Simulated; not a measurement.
```xyz
34
Lattice="2.866 0.000 0.000 0.000 2.866 0.000 0.000 0.000 63.364" Properties=species:S:1:pos:R:3 subject="I(V) of Fe(100) / 3.5 Å vacuum / Fe(100)" method="plane-wave DFT, PBE, PAW files, collinear spin; density and current solved under bias between two reservoirs (Landauer), atoms on ideal sites; PAW set soft_1" program="unnamed code" settings_of_one_run="cutoff 420 eV, 7×7×1 k-mesh, Fermi-Dirac occupations, smearing width 0.1 eV, left face Fe(100), right face Fe(100), gap width 3.5 A, plane to plane, alignment parallel, PAW set soft 1, starting moments on Fe, summing to 102 μB" cost="2 runs, 1.9 h in all on 4 threads of Arm Neoverse V2, shared host (the runs of this entry)" notes="The run is spin-polarised, with a total moment of 80.38 μB a cell (absolute 84.38). The program’s warnings: xc potential rough in thin density. On every other k-point the current differs by up to 4.7 % (at 0.2 V), a sign, though no proof, that the mesh serves. One magnetic start was tried for each arrangement, and the two spins conduct in parallel without mixing." conductance_at_0_v="2.6e14 S/m²" current_density_at_0p2_v="5.01e13 A/m²" current_density_at_0p5_v="1.25e14 A/m²" current_density_at_1_v="2.46e14 A/m²" voltage_drop_at_1_v="0.875 V"
Fe    0.000    0.000    7.000
Fe    1.433    1.433    8.433
Fe    0.000    0.000    9.867
Fe    1.433    1.433   11.300
Fe    0.000    0.000   12.733
Fe    1.433    1.433   14.166
Fe    0.000    0.000   15.599
Fe    1.433    1.433   17.033
Fe    0.000    0.000   18.466
Fe    1.433    1.433   19.899
Fe    0.000    0.000   21.332
Fe    1.433    1.433   22.766
Fe    0.000    0.000   24.199
Fe    1.433    1.433   25.632
Fe    0.000    0.000   27.065
Fe    1.433    1.433   28.499
Fe    0.000    0.000   29.932
Fe    0.000    0.000   33.432
Fe    1.433    1.433   34.865
Fe    0.000    0.000   36.299
Fe    1.433    1.433   37.732
Fe    0.000    0.000   39.165
Fe    1.433    1.433   40.598
Fe    0.000    0.000   42.032
Fe    1.433    1.433   43.465
Fe    0.000    0.000   44.898
Fe    1.433    1.433   46.331
Fe    0.000    0.000   47.765
Fe    1.433    1.433   49.198
Fe    0.000    0.000   50.631
Fe    1.433    1.433   52.064
Fe    0.000    0.000   53.498
Fe    1.433    1.433   54.931
Fe    0.000    0.000   56.364
```

[Logs are printed without paths, hosts, clocks, repeated set-up lines and the standing remarks that a program may print on its own settings, such as how far it seeks lower states.]

[Hosts, paths, dates, database ids (printed as entryN), source tags and the programs' standing remarks are cut or masked in the printed files.]
